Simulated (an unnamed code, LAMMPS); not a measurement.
# An extra electron or hole in amorphous 84HfO2-16Y2O3 (mol %) (83 atoms), part 2 of 4

Does an extra electron or hole in amorphous 84HfO2-16Y2O3 (mol %) (83 atoms) stay spread out, or do the atoms trap it?

unnamed code; Kohn-Sham DFT, PBE, PAW (set soft_2), plane waves.

The cell: 21 Hf, 8 Y and 54 O. The quench rate of 50 K/ps far exceeds what a furnace or splat quench reaches. The network of bonds at the start is that of the classical potential that made the cell. The Brillouin zone is sampled at Γ only, in a cell whose shortest periodic width is 11 Å. The levels lack spin–orbit coupling.

So far. Step 2 (Single point at the start): The r.m.s. force at the start is 0.36 eV/Å. Step 3 (Relaxation): The relaxation converged after 16 steps, 2.39 eV below its start, with a largest force component of 0.039 eV/Å.

## (4) Single point at the relaxed geometry

One more single point at the end of the walk gives the fuller output and checks the residual forces.

input.yaml reads:

```yaml
crystal:
  lattice:
    - [10.5958, 0.0, 0.0]
    - [0.0, 10.5958, 0.0]
    - [0.0, 0.0, 10.5958]
  atoms:
    - { symbol: Hf, position: [0.18665, 0.50015, 0.01598] }
    - { symbol: Hf, position: [0.0332, 0.41717, 0.73277] }
    - { symbol: Hf, position: [0.44793, 0.34883, 0.41352] }
    - { symbol: Hf, position: [0.87335, 0.34908, 0.99973] }
    - { symbol: Hf, position: [0.71859, 0.3759, 0.70272] }
    - { symbol: Hf, position: [0.93282, 0.69617, 0.17367] }
    [... 71 atom lines left out ...]
    - { symbol: O, position: [0.33397, 0.36636, 0.93565] }
    - { symbol: O, position: [0.1784, 0.54542, 0.8155] }
    - { symbol: O, position: [0.30961, 0.07914, 0.73601] }
    - { symbol: O, position: [0.23213, 0.83486, 0.84853] }
    - { symbol: O, position: [0.59048, 0.48351, 0.80106] }
    - { symbol: O, position: [0.39856, 0.17837, 0.49319] }
kpoints:
  mp_grid: { grid: [1, 1, 1] }
hamiltonian:
  xc: pbe
scf:
  occupations: { method: fermi_dirac, width: 0.05 }
output:
  forces: true
  stress: true
  populations: true
  dos:
    method: { smearing: { sigma: 0.15 } }
    de: 0.1
    projected: { site_lists: { Hf: [Hf], O: [O], "Y": ["Y"] } }
  eigenvalues: true
  write_density: true
  write_potential: true
  volumetric_format: npy
  elf: true
```

Command:

```bash
> dft run input.yaml --threads 4 --pin off --max-ram 8192MiB --backend cpu --events-out ev --progress --plain --runs-dir out
```

Numbers of over 12 decimals in the logs are rounded to 6 here.

The log of the run:

```text
[...]
Crystal: 83 atoms, lattice volume = 1189.601 Å³
Basis set: ecut = 420 eV, 23127 PW (Γ), exchange–correlation on 144×144×144 points (8 copies of the dense FFT grid, shifted against one another)
Bands: 575, of which v1, the nominal top of the filled ones, is band 479 counted from 1 (478 counted from 0)
Symmetry: 1 space group operations
[...]
k-points: 1
[...]
SCF iter   1: F=—  HF=-391723.173919 eV  |F-HF|=—  |Δ(HF+E_count)|=         —  Δρ=3.13e-3  dr2=1.34e-1  ethr=1.77e-3  ⟨swp⟩=4.0  Hψ=1821  notcnv=0  defer=43
[...]
SCF iter  11: F=-391723.178402 eV  HF=-391723.178402 eV  |F-HF|=4.17e-8  |Δ(HF+E_count)|=   4.67e-8  Δρ=2.46e-6  dr2=6.51e-8  ethr=1.04e-11  ⟨swp⟩=8.0  Hψ=3493  notcnv=0
SCF 1 converged in 11 iterations: F = -391723.178402 eV  dr2 = 6.51e-8
[...]
SCF converged after 11 iterations
Free energy (F): -391723.178402 eV
[...]
Internal energy: -391723.178402 eV  (E = F + TS)
E sigma→0 (E₀):  -391723.178402 eV
Fermi energy:    11.904325 eV
[...]
--- Forces (eV/Å), atoms counted from 1 ---
  atom   1  Hf     0.01039872    -0.00552423    -0.00533690
  atom   2  Hf     0.01407665     0.00852479     0.00541175
  atom   3  Hf    -0.01135321     0.01198136    -0.00255172
  atom   4  Hf     0.00292881    -0.01807137     0.02878529
  atom   5  Hf     0.01103641     0.01629784    -0.00289271
  atom   6  Hf    -0.00862367     0.00140993     0.01874791
  atom   7  Hf     0.01663346    -0.00774747     0.00255164
  atom   8  Hf    -0.02217933    -0.01297242    -0.00433308
  atom   9  Hf     0.02755702     0.00611678     0.00154052
  atom  10  Hf    -0.00599459    -0.02187063    -0.02842944
  atom  11  Hf     0.00348381    -0.01483907     0.01067190
  atom  12  Hf    -0.00557669    -0.00826202    -0.00828106
  atom  13  Hf     0.00509795     0.01352575     0.00732525
  atom  14  Hf     0.01309460     0.00995423     0.00052905
[...]
atom  82  O      0.01803059     0.00357664    -0.00333957
  atom  83  O     -0.00316205    -0.00061267     0.00397070
  max |Σ_I F_I| component: 9.08e-5 eV/Å
--- Stress (GPa, compression-positive) ---
       -4.328092      -0.878414       1.668895
       -0.878414      -4.820395      -0.336158
        1.668895      -0.336158      -4.621324
  P = ⅓ Tr σ = -4.5899 GPa (-45.899 kbar)
--- Band table (eV) ---
[...]
--- Löwdin populations: 83 sites ---
  site symbol       q [e]
     0     Hf     24.5405
     1     Hf     24.5747
     2     Hf     24.6117
[...]
82      O      6.6644
  spilling = 0.002810 (of n_electrons = 958.000000)
```

The job ended after 22 s (4 threads of Intel Xeon Platinum 8488C (Sapphire Rapids), shared host; peak memory 2.1 GiB).

The run gave:

```
free energy                                      : -391723.1784 eV
free energy per atom                             : -4719.5564 eV/atom
SCF cycles                                       : 11
pressure                                         : -4.59 GPa
r.m.s. force component                           : 0.01252 eV/Å
longest force                                    : 0.04818 eV/Å
Fermi energy                                     : 11.9 eV
gap (highest filled to lowest empty level) : 3.899 eV
spilling of the projection                       : 0.00281
```

Löwdin charges by element and coordination (they lack the spilled electrons, 0.032 e an atom on average):

| element | coordination | atoms | mean charge (e) | spread | least | most |
| --- | --- | --- | --- | --- | --- | --- |
| Hf | all | 21 | 1.44 | 0.0353 | 1.37 | 1.50 |
| Hf | 5 | 2 | 1.42 | 0.0326 | 1.39 | 1.45 |
| Hf | 6 | 16 | 1.43 | 0.0378 | 1.37 | 1.50 |
| Hf | 7 | 3 | 1.45 | 0.0036 | 1.45 | 1.46 |
| O | all | 54 | -0.688 | 0.0258 | -0.744 | -0.604 |
| O | 2 | 3 | -0.634 | 0.0211 | -0.649 | -0.604 |
| O | 3 | 36 | -0.685 | 0.0213 | -0.727 | -0.642 |
| O | 4 | 15 | -0.703 | 0.0195 | -0.744 | -0.678 |
| Y | all | 8 | 1.21 | 0.036 | 1.16 | 1.29 |
| Y | 5 | 2 | 1.20 | 0.0257 | 1.17 | 1.23 |
| Y | 6 | 5 | 1.21 | 0.0416 | 1.16 | 1.29 |
| Y | 7 | 1 | 1.20 | 0 | 1.20 | 1.20 |

States in the cell by windows of 1 eV, zero at the Fermi level; the larger projections on atomic orbitals stand beside the total:

| from (eV) | to (eV) | total | O p | Hf d | Y d | O s | Hf f |
| --- | --- | --- | --- | --- | --- | --- | --- |
| -18 | -17 | 53.9 | 0.1 | 3.7 | 1.3 | 44.0 | 0.3 |
| -17 | -16 | 5.2 | 0.0 | 0.3 | 0.2 | 4.1 | 0.0 |
| -16 | -14 | 0.0 | 0.0 | 0.0 | 0.0 | 0.0 | 0.0 |
| -14 | -13 | 2.1 | 0.0 | 0.0 | 0.0 | 0.0 | 2.1 |
| -13 | -12 | 233.1 | 0.6 | 0.1 | 0.0 | 0.3 | 232.0 |
| -12 | -11 | 58.8 | 0.2 | 0.0 | 0.0 | 0.1 | 58.5 |
| -11 | -7 | 0.0 | 0.0 | 0.0 | 0.0 | 0.0 | 0.0 |
| -7 | -6 | 21.9 | 15.3 | 4.1 | 0.6 | 0.2 | 0.1 |
| -6 | -5 | 67.4 | 48.4 | 13.5 | 2.0 | 0.5 | 0.1 |
| -5 | -4 | 76.5 | 59.6 | 10.1 | 3.1 | 0.6 | 0.2 |
| -4 | -3 | 80.1 | 68.8 | 5.7 | 2.4 | 0.5 | 0.2 |
| -3 | -2 | 73.9 | 68.0 | 2.7 | 1.3 | 0.3 | 0.2 |
| -2 | -1 | 4.1 | 3.8 | 0.1 | 0.1 | 0.0 | 0.0 |
| -1 | 1 | 0.0 | 0.0 | 0.0 | 0.0 | 0.0 | 0.0 |
| 1 | 2 | 1.2 | 0.1 | 0.3 | 0.1 | 0.2 | 0.0 |
| 2 | 3 | 35.2 | 3.9 | 22.5 | 5.5 | 0.6 | 0.0 |
| 3 | 4 | 64.6 | 7.7 | 38.8 | 11.8 | 1.4 | 0.0 |
| 4 | 5 | 65.5 | 8.6 | 31.8 | 16.7 | 2.2 | 0.0 |

Between -26 and -18 eV lie 97 more states.

The stored curve holds about 774 of the 958 electrons; the rest, give or take the few that broadening carries across the Fermi level, lie in deeper levels below its range.

The levels nearest the highest filled one (over half full), pooled over k-points and spins:

| level less the highest filled one (eV) | occupation |
| --- | --- |
| -0.261 | 2 |
| -0.227 | 2 |
| -0.147 | 2 |
| -0.111 | 2 |
| -0.0698 | 2 |
| 0 | 2 |
| 3.90 | 0 |
| 4.15 | 0 |
| 4.21 | 0 |
| 4.30 | 0 |
| 4.31 | 0 |
| 4.41 | 0 |

Valence density in the ac plane at fractional y = 0.197, with atoms of Hf and Y and O within 0.2 Å of it. It is the smooth field of the valence electrons, not physical close to the nuclei.

Ten steps, logarithmic in the rise over the least value, from '0' (0 e/Å³) to '9' (24 e/Å³), each cell a mean:
```
000012332100024554200000000000
000024554200012232111122100000
000035555310000011233333210000
000024554200000001333333210000
000012332100000001222122100000
000011111000000012332100000000
000122110000000024653100000000
000122210000000125764100000000
000012221000000014543100000000
000012342111100001221000000000
110012443223431001100000001232
411112222246652111110000013677
621222111246652111211000125899
521222100123431111221000014798
211121100001110001221000002454
321112210000000000110000000123
432246641111100000000000000123
432379973233210000000000000123
211479973234310000000001121111
000246642122210000000012443100
000122210011100000000013554200
000122110000001221000012343100
000122110000013553100001111000
000011110000025664200000000000
```
Columns run along a (10.6 Å), rows up along c (10.6 Å). Atoms in or near the plane, at fractional coordinates: Hf at (0.94, 0.46), Hf at (0.19, 0.24), Y at (0.22, 0.88), O at (0.62, 0.68), O at (0.52, 0.00), O at (0.40, 0.49).

Electrostatic potential energy in the ac plane at fractional y = 0.197, with atoms of Hf and Y and O within 0.2 Å of it. With pseudopotentials it is smooth inside the atoms' cores, unlike the true potential.

Ten even steps from '_' (-30 eV) to '@' (17 eV), each cell a mean:
```
@@@@@@%%##**====++##%%@@@@@@++....**@@@@@@@@@@@@@@@@@@%%@@@@
@@@@@@%%++..______++##@@@@@@@@%%%%%%######%%%%@@@@@@@@@@@@@@
@@@@%%##--________--##%%@@@@@@@@%%##++++**##**##%%@@@@@@@@@@
@@@@%%##++________++##%%@@@@@@@@%%**++==++######@@@@@@@@@@@@
@@@@@@%%##++----++##%%@@@@@@@@@@%%##******%%%%@@@@@@@@@@@@@@
@@@@@@@@@@%%%%%%%%@@@@@@@@@@@@@@@@%%####%%%%@@@@@@@@@@@@@@@@
@@@@@@@@@@@@@@@@@@@@@@@@@@@@@@@@@@==..::##@@@@@@@@@@@@@@@@@@
@@@@@@@@@@%%%%%%%%@@@@@@@@@@@@@@@@::____++@@@@@@@@@@@@@@@@@@
@@@@@@@@%%########%%@@@@@@@@@@@@@@**--==%%@@@@@@@@@@@@@@@@@@
@@@@@@@@%%**====++##%%@@@@@@@@@@@@@@%%@@@@@@@@@@@@@@@@%%%%%%
##%%@@%%##++----++##%%****%%@@@@%%%%%%%%@@@@@@@@@@%%##**++++
--##%%%%%%##**++**%%++..__--%%%%%%####%%%%@@@@@@@@##==..__..
..**%%%%%%%%%%%%%%%%**..__--%%%%%%####%%%%@@@@@@%%##::______
::**%%@@%%%%@@@@@@@@@@##**%%%%%%%%%%%%%%@@@@@@@@%%##--______
**%%@@@@%%%%%%@@@@@@@@@@@@@@@@@@@@@@@@@@@@@@@@@@@@%%**==----
##%%@@%%########%%@@@@@@@@@@@@@@@@@@@@@@@@@@@@@@@@@@%%%%####
++##%%**--::::==##%%@@@@@@@@@@@@@@@@@@@@@@@@@@@@@@@@@@@@@@**
**%%##==________++%%%%##@@@@@@@@@@@@@@@@@@@@@@@@@@@@@@@@@@##
@@@@##==________++%%##**%%@@@@@@@@@@@@@@@@@@@@@@@@@@@@@@@@@@
@@@@%%**--....--##%%%%%%@@@@@@@@@@@@@@@@@@@@@@@@**++%%@@@@@@
@@@@@@%%##****##%%@@@@@@@@@@@@@@@@@@@@@@@@@@@@%%--::**@@@@@@
@@@@@@@@@@%%%%@@@@@@@@@@@@@@@@@@@@@@@@@@@@@@@@@@##**%%@@@@@@
@@@@@@@@@@@@@@@@@@@@@@@@@@@@##--==%%@@@@@@@@@@@@@@@@@@@@@@@@
@@@@@@@@@@%%%%%%%%%%@@@@@@@@--____==@@@@@@@@@@@@@@@@@@%%@@@@
```
Columns run along a (10.6 Å; values clipped at the 3rd and 97th percentile), rows up along c (10.6 Å). Atoms in or near the plane, at fractional coordinates: Hf at (0.94, 0.46), Hf at (0.19, 0.24), Y at (0.22, 0.88), O at (0.62, 0.68), O at (0.52, 0.00), O at (0.40, 0.49).

Filled and empty levels are parted by 3.90 eV (at Γ alone); a semilocal functional tends to put such gaps too low. In a disordered cell it changes from sample to sample, and tail or defect levels can set it. Mean Löwdin charges: Hf +1.44, O -0.69, Y +1.21 e. The largest share in the top eV of filled states is O p (93 % of the projected weight), and in the lowest eV of empty states Hf d (65 % of the projected weight).

## (5) An extra electron, atoms held

The electron count changes by one with the atoms held: a vertical process, on a uniform background, with spin and a narrow Fermi–Dirac smearing. Its energy against the neutral cell hangs on the program's zero of potential.

input.yaml reads:

```yaml
crystal:
  lattice:
    - [10.5958, 0.0, 0.0]
    - [0.0, 10.5958, 0.0]
    - [0.0, 0.0, 10.5958]
  atoms:
    [... the 83 atom lines of step 4 ...]
total_charge: -1
kpoints:
  mp_grid: { grid: [1, 1, 1] }
hamiltonian:
  xc: pbe
scf:
  occupations: { method: fermi_dirac, width: 0.01 }
  lower_state_search: "off"
output:
  forces: true
  stress: true
  populations: true
  dos:
    method: { smearing: { sigma: 0.1 } }
    de: 0.1
    projected: { site_lists: { Hf: [Hf], O: [O], "Y": ["Y"] } }
  eigenvalues: true
  write_density: true
  write_potential: true
  volumetric_format: npy
magnetization:
  spin_polarized: true
  initial_magnetization: 1
```

The log of the run:

```text
[...]
Crystal: 83 atoms, lattice volume = 1189.601 Å³
Basis set: ecut = 420 eV, 23127 PW (Γ), exchange–correlation on 144×144×144 points (8 copies of the dense FFT grid, shifted against one another)
Bands: 576, of which v1, the nominal top of the filled ones, is band 480 counted from 1 (479 counted from 0)
Symmetry: 1 space group operations
[...]
k-points: 1
[...]
Starting moments: Σ|m| = 1 μB on 83 of 83 sites
[...]
SCF iter   1: F=—  HF=-391730.838896 eV  |F-HF|=—  |Δ(HF+E_count)|=         —  Δρ=3.88e-2 (↑3.88e-2 ↓3.86e-2)  dr2=8.21e1  dr2_m=3.74e-2  M=1.000 μB ∫|m|=1.030 μB  β_m=1.00  ethr=3.10e-3  ⟨swp⟩=5.0  Hψ=3561  notcnv=0  defer=121
[...]
spin=Collinear: Resta preconditioning applied to the charge; magnetization (m = ρ↑ − ρ↓) channel mixes plain (no charge-response kernel on spin).
SCF iter   2: F=—  HF=-391717.194893 eV  |F-HF|=—  |Δ(HF+E_count)|=         —  Δρ=2.37e-2 (↑2.36e-2 ↓2.37e-2)  dr2=3.19e1  dr2_m=3.43e-3  M=0.989 μB ∫|m|=1.050 μB  β_m=0.30  ethr=3.10e-3  ⟨swp⟩=2.0  Hψ=1955  notcnv=0  defer=168
[...]
SCF iter   8: F=—  HF=-391709.360319 eV  |F-HF|=—  |Δ(HF+E_count)|=   2.41e-2  Δρ=5.68e-4 (↑5.48e-4 ↓5.68e-4)  dr2=6.47e-3  dr2_m=1.82e-3  M=0.943 μB ∫|m|=1.009 μB  β_m=0.30  ethr=3.26e-6  ⟨swp⟩=3.5  Hψ=1977  notcnv=0  defer=173
[...]
spin-set hold released at iteration 8 (site moments contracting): the magnetisation degrees of freedom join the quasi-Newton model from the next iteration; the mixer history was flushed
SCF iter   9: F=—  HF=-391709.366276 eV  |F-HF|=—  |Δ(HF+E_count)|=   5.96e-3  Δρ=4.40e-4 (↑4.23e-4 ↓4.40e-4)  dr2=4.48e-3  dr2_m=1.05e-3  M=0.965 μB ∫|m|=1.037 μB  β_m=0.65  ethr=6.74e-7  ⟨swp⟩=2.0  Hψ=1601  notcnv=0  defer=176
[...]
SCF iter  17: F=-391709.378882 eV  HF=-391709.378882 eV  |F-HF|=3.73e-9  |Δ(HF+E_count)|=   1.69e-7  Δρ=7.61e-7 (↑7.61e-7 ↓7.55e-7)  dr2=4.43e-8  dr2_m=1.34e-10  M=0.991 μB ∫|m|=1.095 μB  ethr=1.04e-11  ⟨swp⟩=17.0  Hψ=8415  notcnv=0
SCF 1 converged in 17 iterations: F = -391709.378882 eV  dr2 = 4.43e-8
[...]
SCF converged after 17 iterations
Magnetization: 0.9914 μB (479.9957 up, 479.0043 down)
Absolute magnetization: 1.0974 μB (∫|ρ↑−ρ↓|, with the PAW one-centre terms)
[...]
Per-site moments (μB) at R_I (Å): [(0.00291728, 0.839203), (0.00216692, 0.846626), (0.00134544, 0.808159), (0.013513, 0.803179), (0.00906901, 0.848231), [...]
Free energy (F): -391709.378882 eV
[...]
Internal energy: -391709.378329 eV  (E = F + TS)
E sigma→0 (E₀):  -391709.378606 eV
Entropy (-TS):   -0.000553 eV (-0.007 meV/atom)
Fermi energy:    13.804840 eV
[...]
--- Forces (eV/Å), atoms counted from 1 ---
  atom   1  Hf     0.06976692     0.02163951    -0.11862554
  atom   2  Hf     0.09407310     0.03869219     0.01218527
  atom   3  Hf    -0.05053445     0.05296078     0.05567419
  atom   4  Hf    -0.00122288    -0.26652778    -0.17469441
  atom   5  Hf    -0.00833284    -0.00675438    -0.00264683
  atom   6  Hf     0.01457152    -0.09310264    -0.05613844
  atom   7  Hf     0.06696387    -0.01276643    -0.00752300
  atom   8  Hf    -0.03052691     0.01448644     0.04484100
  atom   9  Hf     0.10248543     0.07691514     0.09198126
  atom  10  Hf    -0.02669005    -0.13270787     0.11929406
  atom  11  Hf     0.08465071    -0.04700707     0.16600108
  atom  12  Hf     0.10009913    -0.06144715    -0.07922858
  atom  13  Hf    -0.00393729    -0.00832568    -0.02608239
  atom  14  Hf     0.01739791    -0.06154866     0.09754615
[...]
atom  82  O      0.09243286    -0.00412780    -0.04846525
  atom  83  O      0.03342442    -0.03880170     0.00476524
  max |Σ_I F_I| component: 1.03e-4 eV/Å
--- Stress (GPa, compression-positive) ---
       -4.416115      -0.828374       1.532256
       -0.828374      -4.987328      -0.346606
        1.532256      -0.346606      -4.750229
  P = ⅓ Tr σ = -4.7179 GPa (-47.179 kbar)
--- Band table (eV) ---
[...]
--- Löwdin populations: 83 sites ---
  site symbol       q [e]    m [muB]
     0     Hf     24.5644     0.0251
     1     Hf     24.5991     0.0262
     2     Hf     24.6305     0.0143
[...]
82      O      6.6680     0.0013
  spilling = 0.002845 (of n_electrons = 959.000000)
```

Run time: 49 s. Hardware: 4 threads; peak memory 3.5 GiB.

An extra electron, atoms held: the energy stands 13.8 eV above that of the reference, with a moment of 0.99 μB.

The levels nearest the highest filled one (over half full), pooled over k-points and spins:

| level less the highest filled one (eV) | occupation |
| --- | --- |
| -3.89 | 1 |
| -3.81 | 1 |
| -3.81 | 1 |
| 0 | 0.996 |
| 0.109 | 0.004 |
| 0.293 | 0 |
| 0.332 | 0 |
| 0.344 | 0 |

Spin density in the ac plane at fractional y = 0.197, with atoms of Hf and Y and O within 0.2 Å of it.

Values in units of 1e-3 e/Å³, 13 rows by 16 columns, each cell a mean:
```
 4.5  2.3  0.5  2.2  2.4  4.8  1.9  0.0 -1.5  0.3  0.9  0.7  0.5  2.6  7.0  7.7
 4.2  5.6  4.7  2.9  2.0  4.4  3.1  2.5  3.4  2.7  0.5  0.1 -0.6  0.9  2.8  3.8
 3.2  4.8  4.3  0.9  0.9  1.2  2.1  2.7  3.6  1.9  0.5  0.4 -0.1  0.4  1.1  2.0
 1.4  1.5  0.8  0.2  0.3  0.6  0.9  0.9  0.5  0.2 -0.1  0.1  0.2  0.3  0.5  0.9
 0.5  0.3  0.0  0.5  0.7  0.5  0.4  0.2  0.3  6.3 -0.5  0.8  0.8  0.3  0.1  0.3
 1.1  0.4  0.1  1.0  1.1  0.2  0.0  0.0  0.0  0.1  0.1  1.2  1.4  0.6  0.0  0.3
 3.8  0.9  0.0  0.5  0.6  0.4  1.2 -0.1  0.0  0.0  0.1  0.7  1.4  1.8  0.8  1.1
 0.6  0.2 -0.1  0.1  0.4  0.1  0.2  0.1  0.3  0.1 -0.1  0.3  1.3  3.3  1.7  0.9
 0.0  0.1  0.2  0.1  0.4  0.3  0.1  0.3  0.7  0.7  0.5  0.7  1.2  1.7  1.0  0.0
-0.1  0.7  0.4  2.1  0.1  0.1  0.5  0.2  1.2  1.5  1.4  1.2  0.8  0.3  0.1 -0.1
 0.8  1.0  0.6  2.6  0.2  0.2  0.4  0.7  2.2  2.4  1.8  1.1  0.0  2.8  0.5  0.2
 2.5  1.0  0.0  0.1  0.8  1.0  0.6  0.6  1.0  1.5  1.2  0.7 -0.1  1.7  1.0  3.0
 4.5  1.2  0.0  0.1  1.4  2.1  0.8  1.3  0.8 -0.9  0.6  0.6  0.5  2.1  7.5  8.9
```
Columns run along a (10.6 Å), rows up along c (10.6 Å). Atoms in or near the plane, at fractional coordinates: Hf at (0.94, 0.46), Hf at (0.19, 0.24), Y at (0.22, 0.88), O at (0.62, 0.68), O at (0.52, 0.00), O at (0.40, 0.49).

(Part 2 of 4 ends here.)

[Logs are printed without paths, hosts, clocks, repeated set-up lines and the standing remarks that a program may print on its own settings, such as how far it seeks lower states.]

[Hosts, paths, dates, database ids (printed as entryN), source tags and the programs' standing remarks are cut or masked in the printed files.]
